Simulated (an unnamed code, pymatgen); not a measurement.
# What cell gives these lines?

Radiation: Cu Kα1 X-rays, λ = 1.54056 Å. One phase. It contains Bi, Ge and Co.

Simulated with pymatgen: kinematic powder X-ray diffraction, neutral independent atoms without anomalous dispersion, Lorentz-polarisation factor of an unpolarised beam without monochromator; no thermal factor. Listed are lines of intensity 2 or more between 0° and 110°.

| 2θ (°) | I |
| --- | --- |
| 18.703 | 4.3 |
| 23.575 | 28.3 |
| 30.743 | 37.4 |
| 35.814 | 100.0 |
| 36.228 | 90.4 |
| 37.929 | 6.7 |
| 44.032 | 60.4 |
| 48.230 | 2.2 |
| 50.544 | 8.3 |
| 53.151 | 24.7 |
| 58.003 | 50.2 |
| 59.488 | 7.2 |
| 64.031 | 19.4 |
| 67.405 | 20.2 |
| 71.419 | 20.8 |
| 72.701 | 7.2 |
| 75.593 | 11.7 |
| 75.844 | 20.7 |
| 75.895 | 2.1 |
| 76.899 | 3.4 |
| 81.077 | 4.8 |
| 85.792 | 2.2 |
| 87.846 | 6.3 |
| 89.164 | 4.2 |
| 91.847 | 15.4 |
| 97.136 | 7.1 |
| 97.235 | 13.6 |
| 100.247 | 16.9 |
| 104.091 | 10.5 |
| 108.258 | 13.5 |
| 108.515 | 5.9 |
| 109.599 | 2.1 |

**Task.** Index the lines, give the cell and say what the absences tell of the space group.

A cell with tetragonal axes accounts for every line: 1/d² = (h² + k²)/a² + l²/c². Least squares over the listed lines gives 1/a² = 0.059211 and 1/c² = 0.011125 Å⁻².

```
2θ (°)  1/d² obs  hkl  1/d² calc
18.703   0.04450  002    0.04450
23.575   0.07033  101    0.07034
30.743   0.11843  110    0.11842
35.814   0.15934  103    0.15933
36.228   0.16292  112    0.16292
37.929   0.17800  004    0.17800
44.032   0.23684  200    0.23684
48.230   0.28134  202    0.28134
50.544   0.30718  211    0.30718
53.151   0.33733  105    0.33733
58.003   0.39617  213    0.39618
59.488   0.41485  204    0.41484
64.031   0.47369  220    0.47369
67.405   0.51892  116    0.51892
```

(The table shows the first 14 lines; the rest index alike.) Cell: a = 4.1096 Å, c = 9.4810 Å; volume 160.1 Å³.

All indices obey h+k+l=2n, so the lattice is body-centred (I). The space group sets no further condition on zones or rows. Absences alone leave I4, I-4, I4/m, I422, I4mm, I-4m2, I-42m and I4/mmm; intensities must choose among them.

The lines alone don't give the cell's content. In the model, 2 formula units of Co2Ge2Bi fill the cell, 16.0 Å³ a site, density 9.79 g/cm³.

Structure used (Co2Ge2Bi, I4/mmm (no. 139)):

| site | atom | x | y | z |
| --- | --- | --- | --- | --- |
| 2a | Bi | 0 | 0 | 0 |
| 4e | Ge | 1/2 | 1/2 | 0.1327 |
| 4d | Co | 0 | 1/2 | 1/4 |

A made-up structure: cell and coordinates come from a PBEsol relaxation of a made-up starting structure.

What the underlying runs cost (Co2Ge2Bi), all on 4 threads of Arm Neoverse V2, shared host:

| program | run | level | atoms | k-mesh | cutoff | wall time |
| --- | --- | --- | --- | --- | --- | --- |
| pymatgen | X-ray powder pattern | – | – | – | – | 1.4 s |
| unnamed code | cell relaxation | PBEsol, spin-polarised | 5 | 10×10×10 | 420 eV | 2 min |

[Logs are printed without paths, hosts, clocks, repeated set-up lines and the standing remarks that a program may print on its own settings, such as how far it seeks lower states.]

[A formula made up here can match a known compound.]
